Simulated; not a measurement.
# The 1T-ZrS2 monolayer under a gate

How does the 1T-ZrS2 monolayer take up charge from its gate?

Main program and level: unnamed code; plane-wave DFT, PBE-D3(BJ), built-in PAW.

**1. The starting structure**

The cell holds 3 atoms: 2 S and 1 Zr. Cell: a = 3.680 Å, b = 3.680 Å, c = 37.351 Å, α = 90.0°, β = 90.0°, γ = 120.0°. Vacuum lies along c.

**2. Relaxation**

The starting cell is a guess, so the in-plane lattice and the atoms are relaxed first, with the slab cut off from its images along the normal.

input.yaml reads:

```yaml
crystal:
  lattice:
    - [3.68, 0.0, 0.0]
    - [-1.84, 3.1869734859, 0.0]
    - [0.0, 0.0, 37.3508041319]
  atoms:
    - { symbol: S, position: [0.6666666667, 0.3333333333, 0.4578214686] }
    - { symbol: Zr, position: [0.0, 0.0, 0.5] }
    - { symbol: S, position: [0.3333333333, 0.6666666667, 0.5421785314] }
  periodic: [true, true, false]
kpoints:
  mp_grid: { grid: [12, 12, 1] }
hamiltonian:
  xc: pbe
  dispersion: d3bj
scf:
  occupations: { method: fermi_dirac, width: 0.05 }
  convergence: { dr2_threshold: 1.0e-09 }
relax:
  f_tol: 0.004
  max_steps: 90
  cell: {}
output:
  write_potential: true
  write_density: true
  volumetric_format: npy
```

Run with:

```
$ dft run input.yaml --threads 4 --pin off --max-ram 8192MiB --backend cpu --events-out ev --progress --plain --runs-dir out
```

Numbers of over 12 decimals in the logs are rounded to 6 here.

Output:

```text
Warning: relax.cell: scf.convergence.dr2_threshold = 1e-9 eV is looser than the 1.73466907448e-10 eV advised for a relaxation that steers and ends on the stress (1e-10 eV for each atom of the cell: 3, times the square of relax.cell.stress_2d_tol = 0.05 N/m over 13.2 Å (the atoms' height at the walk's start and 5 Å past either face), 3.802e-2 GPa, over a crystal's default 0.05). What an SCF threshold leaves in a stress goes as its square root, and in the free energy as the threshold itself, and one threshold admits the most on a small cell: [figures from the program's tests cut] Set scf.convergence.dr2_threshold to 1.73466907448e-10 eV or tighter. [rest of the remark cut]
Engine: dft, x86_64-unknown-linux-gnu
Pseudopotentials: kind: paw
Pseudopotential: S, paw, valence charge 6, recommended cutoff 420 eV (normal), S.paw
Pseudopotential: Zr, paw, valence charge 12, recommended cutoff 420 eV (normal), Zr.paw
Functional definition: PBE
  parameter kappa = 0.804
  parameter beta = 0.066725
  exchange = pbe_x(kappa = kappa, mu = beta*pi^2/3)
  correlation = pbe_c(beta = beta)
Crystal: 3 atoms, lattice volume = 438.053 Å³
Basis set: ecut = 420 eV, 8561 PW (Γ), exchange–correlation on 50×50×500 points (8 copies of the dense FFT grid, shifted against one another)
Bands: 16, of which v1, the nominal top of the filled ones, is band 12 counted from 1 (11 counted from 0)
Symmetry: 12 space group operations
Space group: P-3m1 (ITA 164), of the structure as read, at distance tolerance 7.6e-5 Å
k-points: 19 of 144
Non-local potential: S, projectors of the file, l = 0: 2, l = 1: 2, l = 2: 2
Non-local potential: Zr, projectors of the file, l = 0: 3, l = 1: 2, l = 2: 2, l = 3: 2
PAW form: soft (Blöchl's): semilocal exchange-correlation on the pseudo side does not see the compensation charge
PAW one-centre angular grid: S, 110 points (default); XC on 64 Gauss nodes
PAW one-centre angular grid: Zr, 590 points (default); XC on 64 Gauss nodes
Initial density: superposition of atomic densities (neutral atoms: chi_scale 0, normalization atom), corrected by the library's trained network
Initial wavefunctions: pseudopotential atomic-orbital guess
Functional: x = pbe(κ = 0.804, μ = 0.219515), c = pbe(β = 0.066725)
SCF iter   1: F=—  HF=-5993.186078 eV  |F-HF|=—  |Δ(HF+E_count)|=         —  Δρ=4.86e-4  dr2=2.51e-3  ethr=1.77e-3  ⟨swp⟩=11.7  Hψ=2600  notcnv=0
preconditioner: auto → Resta (q_TF=auto, 1.681 Å⁻¹)  ε∞=1.9  [insulator: Δε(μ)=0.804 eV  Ē_g=7.369 eV  σ=0.050 eV  W_gap=1.00  n_scr=18 (ndim 8)  ℏωp=7.1 eV  f_vac=0.810  D(μ)=0.00/eV (n_scr^D=0)  ε∞_Penn≈1.9  vacuum switching on, ρ_ref=3.9e-3 e/Å³]
SCF iter   2: F=—  HF=-5993.186153 eV  |F-HF|=—  |Δ(HF+E_count)|=   7.57e-5  Δρ=2.78e-4  dr2=5.80e-4  ethr=1.05e-5  ⟨swp⟩=3.6  Hψ=863  notcnv=0
SCF iter   3: F=—  HF=-5993.186731 eV  |F-HF|=—  |Δ(HF+E_count)|=   5.78e-4  Δρ=1.61e-4  dr2=3.64e-4  ethr=2.42e-6  ⟨swp⟩=2.7  Hψ=525  notcnv=0
SCF iter   4: F=—  HF=-5993.187035 eV  |F-HF|=—  |Δ(HF+E_count)|=   3.04e-4  Δρ=5.27e-5  dr2=3.10e-5  ethr=1.52e-6  ⟨swp⟩=2.4  Hψ=441  notcnv=0
SCF iter   5: F=—  HF=-5993.187075 eV  |F-HF|=—  |Δ(HF+E_count)|=   3.99e-5  Δρ=1.54e-5  dr2=1.42e-6  ethr=1.29e-7  ⟨swp⟩=2.8  Hψ=558  notcnv=0
SCF iter   6: F=—  HF=-5993.187046 eV  |F-HF|=—  |Δ(HF+E_count)|=   2.91e-5  Δρ=3.25e-6  dr2=7.43e-8  ethr=5.93e-9  ⟨swp⟩=3.1  Hψ=603  notcnv=0
SCF iter   7: F=—  HF=-5993.187046 eV  |F-HF|=—  |Δ(HF+E_count)|=   1.33e-7  Δρ=7.06e-7  dr2=2.44e-9  ethr=3.09e-10  ⟨swp⟩=2.8  Hψ=569  notcnv=0
SCF iter   8: F=-5993.187046 eV  HF=-5993.187046 eV  |F-HF|=1.57e-10  |Δ(HF+E_count)|=   4.56e-9  Δρ=7.71e-8  dr2=2.91e-11  ethr=4.17e-12  ⟨swp⟩=11.8  Hψ=2462  notcnv=0
SCF 1 converged in 8 iterations: F = -5993.187046 eV  dr2 = 2.91e-11
  greatest PAW one-centre occupation: 0.995 electrons in one spin orbital (limit 2), on the Zr atom at site 1 (counted from 0), in its partial waves of l = 0
relax step   1: F+E_penalty+E_count = -5993.18704595 eV  Δ(F+E_penalty+E_count) = +0.000e0 eV  max|allowed force component| = 1.357e0 eV/Å  Δτ_max = 0.0000 Å  P = -3.601 N/m  Ω = 438.053 Å³  fix = [c, alpha, beta]  reactions: c +0.000 N/m  (8 SCF iters, accepted)
Crystal: 3 atoms, lattice volume = 434.444 Å³
Basis set: ecut = 420 eV, 8441 PW (Γ), exchange–correlation on 50×50×500 points (8 copies of the dense FFT grid, shifted against one another)
Initial density: handed on by an earlier stage of this run
Initial wavefunctions: those handed on with the density
iter 1 solved again at ethr=1.18e-3 eV; its pass at ethr=3.10e-3 eV (dr2=2.83e-1 eV) is discarded
SCF iter   1: F=—  HF=-5993.391366 eV  |F-HF|=—  |Δ(HF+E_count)|=         —  Δρ=4.48e-3  dr2=3.38e-1  ethr=1.18e-3  ⟨swp⟩=1.8  Hψ=3032  notcnv=0
preconditioner: auto → Resta (q_TF=auto, 1.684 Å⁻¹)  ε∞=1.8  [insulator: Δε(μ)=1.263 eV  Ē_g=7.771 eV  σ=0.050 eV  W_gap=1.00  n_scr=20 (ndim 8)  ℏωp=7.1 eV  f_vac=0.820  D(μ)=0.00/eV (n_scr^D=0)  ε∞_Penn≈1.8  vacuum switching on, ρ_ref=4.4e-3 e/Å³]
SCF iter   2: F=—  HF=-5993.336788 eV  |F-HF|=—  |Δ(HF+E_count)|=   5.46e-2  Δρ=2.86e-3  dr2=9.39e-2  ethr=1.18e-3  ⟨swp⟩=3.7  Hψ=670  notcnv=0
SCF iter   3: F=—  HF=-5993.317049 eV  |F-HF|=—  |Δ(HF+E_count)|=   1.97e-2  Δρ=8.79e-4  dr2=3.32e-3  ethr=3.91e-4  ⟨swp⟩=2.8  Hψ=617  notcnv=0
SCF iter   4: F=—  HF=-5993.316477 eV  |F-HF|=—  |Δ(HF+E_count)|=   5.73e-4  Δρ=2.55e-4  dr2=2.18e-4  ethr=1.38e-5  ⟨swp⟩=3.2  Hψ=641  notcnv=0
SCF iter   5: F=—  HF=-5993.316499 eV  |F-HF|=—  |Δ(HF+E_count)|=   2.18e-5  Δρ=5.36e-5  dr2=1.66e-5  ethr=9.07e-7  ⟨swp⟩=2.9  Hψ=612  notcnv=0
SCF iter   6: F=—  HF=-5993.316535 eV  |F-HF|=—  |Δ(HF+E_count)|=   3.61e-5  Δρ=1.43e-5  dr2=1.18e-6  ethr=6.93e-8  ⟨swp⟩=3.5  Hψ=677  notcnv=0
SCF iter   7: F=—  HF=-5993.316508 eV  |F-HF|=—  |Δ(HF+E_count)|=   2.67e-5  Δρ=2.78e-6  dr2=3.44e-8  ethr=4.91e-9  ⟨swp⟩=3.2  Hψ=628  notcnv=0
SCF iter   8: F=-5993.316508 eV  HF=-5993.316508 eV  |F-HF|=4.00e-11  |Δ(HF+E_count)|=   2.55e-8  Δρ=4.31e-7  dr2=7.53e-10  ethr=4.17e-12  ⟨swp⟩=10.1  Hψ=2743  notcnv=0
SCF 2 converged in 8 iterations: F = -5993.316508 eV  dr2 = 7.53e-10
relax step   2: F+E_penalty+E_count = -5993.31650809 eV  Δ(F+E_penalty+E_count) = -1.295e-1 eV  max|allowed force component| = 8.165e-1 eV/Å  Δτ_max = 0.1950 Å  P = +1.652 N/m  Ω = 434.444 Å³  energy of the carried Pulay correction = +4.787e-5 eV  fix = [c, alpha, beta]  reactions: c +0.000 N/m  (8 SCF iters, accepted)
Crystal: 3 atoms, lattice volume = 433.782 Å³
Basis set: ecut = 420 eV, 8417 PW (Γ), exchange–correlation on 50×50×500 points (8 copies of the dense FFT grid, shifted against one another)
iter 1 solved again at ethr=2.38e-4 eV; its pass at ethr=3.10e-3 eV (dr2=5.71e-2 eV) is discarded
SCF iter   1: F=—  HF=-5993.384777 eV  |F-HF|=—  |Δ(HF+E_count)|=         —  Δρ=1.80e-3  dr2=5.37e-2  ethr=2.38e-4  ⟨swp⟩=2.3  Hψ=2719  notcnv=0
preconditioner: auto → Resta (q_TF=auto, 1.684 Å⁻¹)  ε∞=1.8  [insulator: Δε(μ)=1.196 eV  Ē_g=7.796 eV  σ=0.050 eV  W_gap=1.00  n_scr=20 (ndim 8)  ℏωp=7.1 eV  f_vac=0.813  D(μ)=0.00/eV (n_scr^D=0)  ε∞_Penn≈1.8  vacuum switching on, ρ_ref=4.4e-3 e/Å³]
SCF iter   2: F=—  HF=-5993.377966 eV  |F-HF|=—  |Δ(HF+E_count)|=   6.81e-3  Δρ=1.29e-3  dr2=2.17e-2  ethr=2.24e-4  ⟨swp⟩=3.2  Hψ=594  notcnv=0
SCF iter   3: F=—  HF=-5993.373836 eV  |F-HF|=—  |Δ(HF+E_count)|=   4.13e-3  Δρ=3.76e-4  dr2=6.56e-4  ethr=9.06e-5  ⟨swp⟩=2.8  Hψ=563  notcnv=0
SCF iter   4: F=—  HF=-5993.373723 eV  |F-HF|=—  |Δ(HF+E_count)|=   1.13e-4  Δρ=1.00e-4  dr2=3.87e-5  ethr=2.73e-6  ⟨swp⟩=3.3  Hψ=618  notcnv=0
SCF iter   5: F=—  HF=-5993.373744 eV  |F-HF|=—  |Δ(HF+E_count)|=   2.12e-5  Δρ=2.09e-5  dr2=1.99e-6  ethr=1.61e-7  ⟨swp⟩=3.3  Hψ=646  notcnv=0
SCF iter   6: F=—  HF=-5993.373713 eV  |F-HF|=—  |Δ(HF+E_count)|=   3.13e-5  Δρ=5.18e-6  dr2=1.66e-7  ethr=8.28e-9  ⟨swp⟩=3.1  Hψ=604  notcnv=0
SCF iter   7: F=—  HF=-5993.373713 eV  |F-HF|=—  |Δ(HF+E_count)|=   1.03e-8  Δρ=1.24e-6  dr2=5.61e-9  ethr=6.91e-10  ⟨swp⟩=3.1  Hψ=654  notcnv=0
SCF iter   8: F=-5993.373713 eV  HF=-5993.373713 eV  |F-HF|=2.05e-10  |Δ(HF+E_count)|=   3.94e-9  Δρ=1.89e-7  dr2=3.84e-10  ethr=4.17e-12  ⟨swp⟩=12.1  Hψ=2412  notcnv=0
SCF 3 converged in 8 iterations: F = -5993.373713 eV  dr2 = 3.84e-10
relax step   3: F+E_penalty+E_count = -5993.37371262 eV  Δ(F+E_penalty+E_count) = -5.720e-2 eV  max|allowed force component| = 5.557e-2 eV/Å  Δτ_max = 0.0769 Å  P = -0.478 N/m  Ω = 433.782 Å³  energy of the carried Pulay correction = +5.670e-5 eV  fix = [c, alpha, beta]  reactions: c -0.000 N/m  (8 SCF iters, accepted)
[...]
relax step   4: F+E_penalty+E_count = -5993.37486541 eV  Δ(F+E_penalty+E_count) = -1.153e-3 eV  max|allowed force component| = 5.882e-3 eV/Å  Δτ_max = 0.0001 Å  P = -0.132 N/m  Ω = 431.599 Å³  energy of the carried Pulay correction = +8.590e-5 eV  fix = [c, alpha, beta]  reactions: c -0.000 N/m  (7 SCF iters, accepted)
[...]
relax step   5: F+E_penalty+E_count = -5993.37499142 eV  Δ(F+E_penalty+E_count) = -1.260e-4 eV  max|allowed force component| = 8.287e-4 eV/Å  Δτ_max = 0.0016 Å  P = +0.002 N/m  Ω = 430.504 Å³  energy of the carried Pulay correction = +1.006e-4 eV  fix = [c, alpha, beta]  reactions: c +0.000 N/m  (6 SCF iters, accepted)
Initial wavefunctions: pseudopotential atomic-orbital guess (no wavefunctions were taken with the density)
iter 1 solved again at ethr=5.98e-8 eV; its pass at ethr=3.10e-3 eV (dr2=1.44e-5 eV) is discarded
SCF iter   1: F=—  HF=-5993.374882 eV  |F-HF|=—  |Δ(HF+E_count)|=         —  Δρ=6.31e-6  dr2=2.07e-8  ethr=5.98e-8  ⟨swp⟩=6.1  Hψ=4251  notcnv=0
preconditioner: auto → Resta (q_TF=auto, 1.686 Å⁻¹)  ε∞=1.8  [insulator: Δε(μ)=1.104 eV  Ē_g=7.767 eV  σ=0.050 eV  W_gap=1.00  n_scr=20 (ndim 8)  ℏωp=7.2 eV  f_vac=0.814  D(μ)=0.00/eV (n_scr^D=0)  ε∞_Penn≈1.8  vacuum switching on, ρ_ref=4.4e-3 e/Å³]
SCF iter   2: F=—  HF=-5993.374875 eV  |F-HF|=—  |Δ(HF+E_count)|=   6.64e-6  Δρ=3.15e-6  dr2=5.11e-9  ethr=8.61e-11  ⟨swp⟩=4.3  Hψ=898  notcnv=0
SCF iter   3: F=—  HF=-5993.374875 eV  |F-HF|=—  |Δ(HF+E_count)|=   1.58e-8  Δρ=7.65e-7  dr2=4.45e-9  ethr=2.13e-11  ⟨swp⟩=2.2  Hψ=549  notcnv=0
SCF iter   4: F=-5993.374875 eV  HF=-5993.374875 eV  |F-HF|=9.28e-11  |Δ(HF+E_count)|=  4.77e-10  Δρ=2.10e-7  dr2=1.08e-10  ethr=4.17e-12  ⟨swp⟩=13.4  Hψ=2980  notcnv=0
SCF 6 converged in 4 iterations: F = -5993.374875 eV  dr2 = 1.08e-10
relax step   6: F+E_penalty+E_count = -5993.37487533 eV  Δ(F+E_penalty+E_count) = +1.161e-4 eV  max|allowed force component| = 9.052e-4 eV/Å  Δτ_max = 0.0000 Å  P = +0.002 N/m  Ω = 430.504 Å³  fix = [c, alpha, beta]  reactions: c +0.000 N/m  stress off target by 2.35e-3 N/m on what of the cell is left free  SCF on the basis re-selected at this cell (its energy is not comparable with the rows above)  (4 SCF iters)
basis re-selected at this cell: Δ(F+E_penalty+E_count) = +1.161e-4 eV, ΔP = +0.001 N/m vs the last step (what re-selecting the basis moved, of the pressure what is left beyond the Pulay correction that the steps carried, after the strain that the cell walked since its last selection, with what the two solves' SCF thresholds leave and, on support functions, any second-order correction that the steps lacked; it is no m [...]
SCF converged after 4 iterations
Free energy (F): -5993.374875 eV
Harris-Foulkes:  -5993.374875 eV  (|F-HF|=9.28e-11)
Internal energy: -5993.374874 eV  (E = F + TS)
E sigma→0 (E₀):  -5993.374875 eV
Entropy (-TS):   -0.000001 eV (-0.000 meV/atom)
Fermi energy:    -5.874729 eV
--- Per-component energies (eV) ---
  E_band       = -485.137473
  E_kinetic    = 546.671416
  E_local      = -37127.014205  (includes V_loc(G=0)·N_el)
  E_nonlocal   = 134.566400
  E_hartree    = 18208.336617
  E_xc         = -356.797245
  E_vxc        = -366.834832  (∫ρ·V_xc dr)
  E_paw        = -4153.830757  (= ΣΔE_a)
  E_vpaw       = -89.198759  (= ΣTr[D̂ρ^β])
  E_aug_tail   = 0.000027  (compensation charges beyond the density's cutoff)
  E_ewald      = 16755.429612
  E_disp       = -0.736741  (pairwise vdW)
  E_smearing   = -0.000001  (= −TS)
  E_closure    = -0.000000  (closes the sum)
  Σ components = -5993.374875   (vs F -5993.374875, Δ=0.00e0)
--- Forces (eV/Å), atoms counted from 1 ---
  atom   1  S      0.00000000    -0.00000000    -0.00090523
  atom   2  Zr     0.00000000     0.00000000     0.00000000
  atom   3  S     -0.00000000     0.00000000     0.00090523
  max |Σ_I F_I| component: 2.17e-19 eV/Å
--- 2D stress c σ (N/m, compression-positive) ---
        0.002347      -0.000000       0.000000
       -0.000000       0.002347      -0.000000
        0.000000      -0.000000       0.000000
  P = ½ c Tr σ = 0.0023 N/m
--- Band table (eV; the first three rows and the last of 19) ---
  k-point 0: bands = [... 8 lower, -9.0194, -7.2882, -6.4033, -6.4033, -4.7209, -4.7209, -3.8299, -1.1777]
  k-point 1: bands = [... 8 lower, -8.9764, -7.1160, -6.8758, -6.6087, -4.6525, -4.4702, -3.7290, -1.5365]
  k-point 2: bands = [... 8 lower, -8.8717, -7.8118, -6.9770, -6.8639, -4.7212, -3.9827, -3.4651, -1.9137]
  k-point 18: bands = [... 8 lower, -9.5156, -8.2463, -8.2463, -7.9885, -3.9621, -3.2334, -3.2334, -1.0531]
  the weakly bound empty levels are not read free of the cell's end (no_gap_told)
--- Relaxed structure (5 steps of the walk, 5 accepted, 1 SCFs on fresh bases) ---
  F+E_penalty+E_count = -5993.37487533 eV   max|allowed force component| = 9.052e-4 eV/Å   (the final SCF, on the basis selected at the relaxed cell)
  cell:  # Å, volume = 430.5041 Å³
    - [3.648156, 0, 0]
    - [-1.824078, 3.159395, 0]
    - [0, 0, 37.3508041319]
  atoms:
    - { symbol: S, position: [0.666667, 0.333333, 0.460945] }
    - { symbol: Zr, position: [0, 0, 0.5] }
    - { symbol: S, position: [0.333333, 0.666667, 0.539055] }
```

It took 44 s on 4 threads of Intel Xeon at 2.50GHz (Skylake/Cascade Lake), shared host; peak memory 0.77 GiB; 2.6 min of CPU time.

Relaxation path:

| step | energy less that of the first step (eV) | largest force component (eV/Å) | volume (Å³) |
| --- | --- | --- | --- |
| 1 | 0.0000 | 1.3574 | 438.05 |
| 2 | -0.1295 | 0.8165 | 434.44 |
| 3 | -0.1867 | 0.0556 | 433.78 |
| 4 | -0.1878 | 0.0059 | 431.60 |
| 5 | -0.1879 | 0.0008 | 430.50 |
| 6* | -0.1878 | 0.0009 | 430.50 |

Relaxation steps marked * repeat the geometry before them on a plane-wave basis chosen anew for their cell, so energy and pressure can jump there.

Forces are held to the 12 operations that the run works with; a distortion that breaks them can't arise in this run.

| cell as run | before | after | change |
| --- | --- | --- | --- |
| a (Å) | 3.680 | 3.648 | -0.9 % |
| b (Å) | 3.680 | 3.648 | -0.9 % |

The atoms that moved most (Å, along periodic axes as changes of fractional coordinates times the final cell, across vacuum about the mean position):

| atom | dx | dy | dz | length |
| --- | --- | --- | --- | --- |
| S1 | 0.000 | 0.000 | 0.117 | 0.117 |
| S3 | 0.000 | 0.000 | -0.117 | 0.117 |

Final coordinates:

```xyz
3
Lattice="3.6482 0.0000 0.0000 -1.8241 3.1594 0.0000 0.0000 0.0000 37.3508" Properties=species:S:1:pos:R:3
S     1.8241    1.0531   17.2167
Zr    0.0000    0.0000   18.6754
S     0.0000    2.1063   20.1341
```

The lattice constant a goes from 3.680 to 3.648 Å.

(Part 1 of 3 ends here.)

[Logs are printed without paths, hosts, clocks, repeated set-up lines and the standing remarks that a program may print on its own settings, such as how far it seeks lower states.]

[Hosts, paths, dates, database ids (printed as entryN), source tags and the programs' standing remarks are cut or masked in the printed files.]

[Maps of the electrostatic potential energy from the program leave out the sawtooth potential of an applied field or a dipole correction, so their vacuum need not be flat; planar profiles and work functions include it.]
